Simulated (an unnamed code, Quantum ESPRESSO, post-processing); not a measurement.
# Nb(110), 4 layers, one monolayer of Na on longbridge sites against a metal electrode, part 4 of 6

Wanted: the capacitance of Nb(110), 4 layers, one monolayer of Na on longbridge sites by the effective screening medium.

Quantum ESPRESSO 7.5; plane-wave DFT, PBE, GBRV ultrasoft pseudopotentials; geometry by the unnamed code with PAW datasets.

So far. Step 6 (Ground state: charge 0.0116 e): The electrode's potential over the Fermi level goes from 3.531 to 4.775 eV, the far face's from 4.607 to 4.604 eV. Step 7 (Self-consistent run: charge 0.0231 e): The electrode's potential over the Fermi level goes from 4.775 to 6.042 eV, the far face's from 4.604 to 4.594 eV.

### 8. SCF with pw.x: charge 0.0462 e

File q5.in:

```
&control
  prefix = 'q5'
  outdir = './out'
  pseudo_dir = './pseudo'
  calculation = 'scf'
  tprnfor = .true.
/
&system
  ibrav = 0
  nat = 5
  ntyp = 2
  ecutwfc = 40
  ecutrho = 200
  occupations = 'smearing'
  smearing = 'mv'
  degauss = 0.02
  assume_isolated = 'esm'
  esm_bc = 'bc3'
  tot_charge = 0.0462
/
&electrons
  conv_thr = 1e-08
  mixing_beta = 0.4
  electron_maxstep = 120
  mixing_mode = 'local-TF'
  startingpot = 'file'
/
ATOMIC_SPECIES
  Nb  92.9064  nb_pbe_v1.uspp.F.UPF
  Na  22.9898  na_pbe_v1.5.uspp.F.UPF
CELL_PARAMETERS angstrom
  2.33345237790000 -1.65000000000000 0.00000000000000
  2.33345237790000 1.65000000000000 0.00000000000000
  0.00000000000000 0.00000000000000 25.00035713370000
ATOMIC_POSITIONS crystal
  Nb  0.000000000000 0.000000000000 -0.175062432939
  Nb  0.500000000000 0.500000000000 -0.081725671139
  Nb  0.000000000000 0.000000000000 0.012436324485
  Nb  0.500000000000 0.500000000000 0.103157926757
  Na  0.000000000000 0.000000000000 0.220749780279
K_POINTS automatic
  10 10 1 0 0 0
```

The run is started by

```
$ cp -r out/q4.save out/q5.save
$ OMP_NUM_THREADS=1 mpirun -n 4 pw.x -nk 4 -in q5.in > q5.out
```

Log:

```text
[banner, memory and clock lines left out]
Program PWSCF v.7.5 starts
[...]
Message from routine setup:
[...]
number of electrons       =        60.95
     number of Kohn-Sham states=           37
     kinetic-energy cutoff     =      40.0000  Ry
     charge density cutoff     =     200.0000  Ry
[...]
number of k points=    31  Marzari-Vanderbilt smearing, width (Ry)=  0.0200
[...]
Dense  grid:    61977 G-vectors     FFT dimensions: (  25,  25, 216)
[...]
The initial density is read from file :
[...]
negative rho (up, down):  2.467E-03 0.000E+00
     Starting wfcs are   57 randomized atomic wfcs
[...]
negative rho (up, down):  3.154E-03 0.000E+00
[...]
estimated scf accuracy    <       8.95672312 Ry
[...]
negative rho (up, down):  3.295E-03 0.000E+00
[...]
estimated scf accuracy    <       1.25002477 Ry
[...]
negative rho (up, down):  2.233E-03 0.000E+00
[...]
estimated scf accuracy    <       0.36782655 Ry
[...]
negative rho (up, down):  1.300E-03 0.000E+00
[...]
estimated scf accuracy    <       0.19763075 Ry
[...]
negative rho (up, down):  1.020E-03 0.000E+00
[...]
estimated scf accuracy    <       0.06951241 Ry
[...]
negative rho (up, down):  1.698E-03 0.000E+00
[...]
estimated scf accuracy    <       0.45660579 Ry
[...]
negative rho (up, down):  1.406E-03 0.000E+00
[...]
estimated scf accuracy    <       0.11896954 Ry
[...]
negative rho (up, down):  8.549E-04 0.000E+00
[...]
estimated scf accuracy    <       0.22913743 Ry
[...]
negative rho (up, down):  8.438E-04 0.000E+00
[...]
estimated scf accuracy    <       0.14631749 Ry
[...]
negative rho (up, down):  7.562E-04 0.000E+00
[...]
estimated scf accuracy    <       0.14146464 Ry
[...]
negative rho (up, down):  7.600E-04 0.000E+00
[...]
estimated scf accuracy    <       0.11638575 Ry
[...]
negative rho (up, down):  1.127E-03 0.000E+00
[...]
estimated scf accuracy    <       0.12163693 Ry
[...]
negative rho (up, down):  6.400E-04 0.000E+00
[...]
estimated scf accuracy    <       0.15741858 Ry
[...]
negative rho (up, down):  7.818E-04 0.000E+00
[...]
estimated scf accuracy    <       0.10014454 Ry
[...]
negative rho (up, down):  7.528E-04 0.000E+00
[...]
estimated scf accuracy    <       0.00238483 Ry
[...]
negative rho (up, down):  8.461E-04 0.000E+00
[...]
estimated scf accuracy    <       0.00246631 Ry
[...]
negative rho (up, down):  1.136E-03 0.000E+00
[...]
estimated scf accuracy    <       0.00368494 Ry
[...]
negative rho (up, down):  1.739E-03 0.000E+00
[...]
estimated scf accuracy    <       0.00370026 Ry
[...]
negative rho (up, down):  1.825E-03 0.000E+00
[...]
estimated scf accuracy    <       0.00239505 Ry
[...]
negative rho (up, down):  2.042E-03 0.000E+00
[...]
estimated scf accuracy    <       0.00088577 Ry
[...]
negative rho (up, down):  2.319E-03 0.000E+00
[...]
estimated scf accuracy    <       0.00005653 Ry
[...]
negative rho (up, down):  2.246E-03 0.000E+00
[...]
estimated scf accuracy    <       0.00059459 Ry
[...]
negative rho (up, down):  2.527E-03 0.000E+00
[...]
estimated scf accuracy    <       0.00008713 Ry
[...]
negative rho (up, down):  2.496E-03 0.000E+00
[...]
estimated scf accuracy    <       0.00008675 Ry
[...]
negative rho (up, down):  2.507E-03 0.000E+00
[...]
estimated scf accuracy    <       0.00001090 Ry
[...]
negative rho (up, down):  2.500E-03 0.000E+00
[...]
estimated scf accuracy    <       0.00000170 Ry
[...]
negative rho (up, down):  2.485E-03 0.000E+00
[...]
estimated scf accuracy    <       0.00000321 Ry
[...]
negative rho (up, down):  2.481E-03 0.000E+00
[...]
estimated scf accuracy    <       0.00000112 Ry
[...]
negative rho (up, down):  2.550E-03 0.000E+00
[...]
estimated scf accuracy    <       0.00000039 Ry
[...]
negative rho (up, down):  2.593E-03 0.000E+00
[...]
estimated scf accuracy    <       0.00000033 Ry
[...]
negative rho (up, down):  2.593E-03 0.000E+00
[...]
estimated scf accuracy    <       0.00000059 Ry
[...]
negative rho (up, down):  2.587E-03 0.000E+00
[...]
estimated scf accuracy    <       0.00000010 Ry
[...]
negative rho (up, down):  2.586E-03 0.000E+00
[...]
estimated scf accuracy    <       0.00000003 Ry
[...]
negative rho (up, down):  2.582E-03 0.000E+00
[...]
estimated scf accuracy    <       0.00000002 Ry
[...]
negative rho (up, down):  2.586E-03 0.000E+00
[...]
estimated scf accuracy    <       0.00000001 Ry
[...]
negative rho (up, down):  2.603E-03 0.000E+00
[...]
the Fermi energy is    -8.6740 ev
!    total energy              =    -566.90330333 Ry
     estimated scf accuracy    <          9.4E-09 Ry
     smearing contrib. (-TS)   =       0.00047735 Ry
     internal energy E=F+TS    =    -566.90378067 Ry
[...]
one-electron contribution =  -67754.10980021 Ry
     hartree contribution      =   33850.77250453 Ry
     xc contribution           =     -87.93890084 Ry
     ewald contribution        =   33424.37241585 Ry
     convergence has been achieved in  36 iterations
     negative rho (up, down):  2.603E-03 0.000E+00
[...]
Total force =     0.019466     Total SCF correction =     0.000471
[...]
```

Numbers from this step:

```
Fermi energy                                                   : -8.674 eV
vacuum line at the lower end of the cell, over the Fermi level : 4.590 eV
slope of the potential above                                   : 1.086 eV/Å
vacuum line at the upper end of the cell, over the Fermi level : 8.675 eV
```

The electrode's potential over the Fermi level goes from 6.042 to 8.675 eV, the far face's from 4.594 to 4.590 eV.

Gauss's law asks for a slope of 180.95 q/A = 1.086 eV/Å in the gap; the run gives 1.086.

Each curve counts from the Fermi level of its own run.

The potential energy (potential at -0.0231 e) oscillates, so the rows of the table below give means over windows of 2.43 Å about each position, cut where the curve ends. Its maxima inside the range that stand out by 2 % of the span (Å: eV): -3.2: -1.11, -0.8: -1.05, 1.4: -1.76, 4.2: 1.75, 5.6: 36.9, 8.3: 3.14. Its minima: -4.4: -31.2, -2.1: -30.9, 0.3: -30.9, 2.5: -31.1, 4.8: -0.355, 6.4: -0.924.

The runs together. The potential energy by z; means over each step:

```
 z (Å)  potential at -0.0231 e (eV)  potential at -0.0116 e (eV)  potential at 0 e (eV)  potential at 0.0116 e (eV)  potential at 0.0231 e (eV)  potential at 0.0462 e (eV)
-11.29                         4.60                         4.60                   4.61                        4.60                        4.59                        4.59
 -8.86                         4.59                         4.59                   4.60                        4.60                        4.59                        4.58
 -6.43                         2.92                         2.92                   2.93                        2.93                        2.92                        2.91
 -4.00                        -13.6                        -13.6                  -13.6                       -13.6                       -13.6                       -13.6
 -1.57                        -13.5                        -13.5                  -13.5                       -13.5                       -13.5                       -13.5
  0.86                        -14.1                        -14.1                  -14.1                       -14.1                       -14.1                       -14.1
  3.29                        -11.4                        -11.4                  -11.4                       -11.4                       -11.4                       -11.5
  5.72                         12.2                         12.2                   12.2                        12.2                        12.2                        12.1
  8.15                         2.87                         2.96                   3.08                        3.21                        3.37                        3.73
 10.58                         2.24                         2.85                   3.53                        4.25                        5.00                        6.59
```

### 9. Potential against charge, and the capacitance

This step gave:

| Item | Value |
| --- | --- |
| mean capacitance (straight-line fit) | 1.928 μF/cm² |
| effective gap ε₀/C | 4.591 Å |

Table of electrode's potential less the Fermi level by charge of the slab:

```
charge of the slab (1e13 e/cm²)  electrode's potential less the Fermi level (eV)
                          -3.00                                             1.22
                          -1.51                                             2.34
                           0.00                                             3.53
                           1.51                                             4.77
                           3.00                                             6.04
                           6.00                                             8.67
```

Differential capacitance against charge of the slab:

```
charge of the slab (1e13 e/cm²)  differential capacitance (μF/cm²)
                          -2.25                               2.15
                          -0.75                               2.02
                           0.75                               1.94
                           2.25                               1.89
                           4.50                               1.83
```

[end of part 4 of 6]

[Logs are printed without paths, hosts, clocks, repeated set-up lines and the standing remarks that a program may print on its own settings, such as how far it seeks lower states.]

[Hosts, paths, dates, database ids (printed as entryN), source tags and the programs' standing remarks are cut or masked in the printed files.]

[Maps of the electrostatic potential energy from the unnamed code leave out the sawtooth potential of an applied field or a dipole correction, so their vacuum need not be flat; planar profiles and work functions include it.]
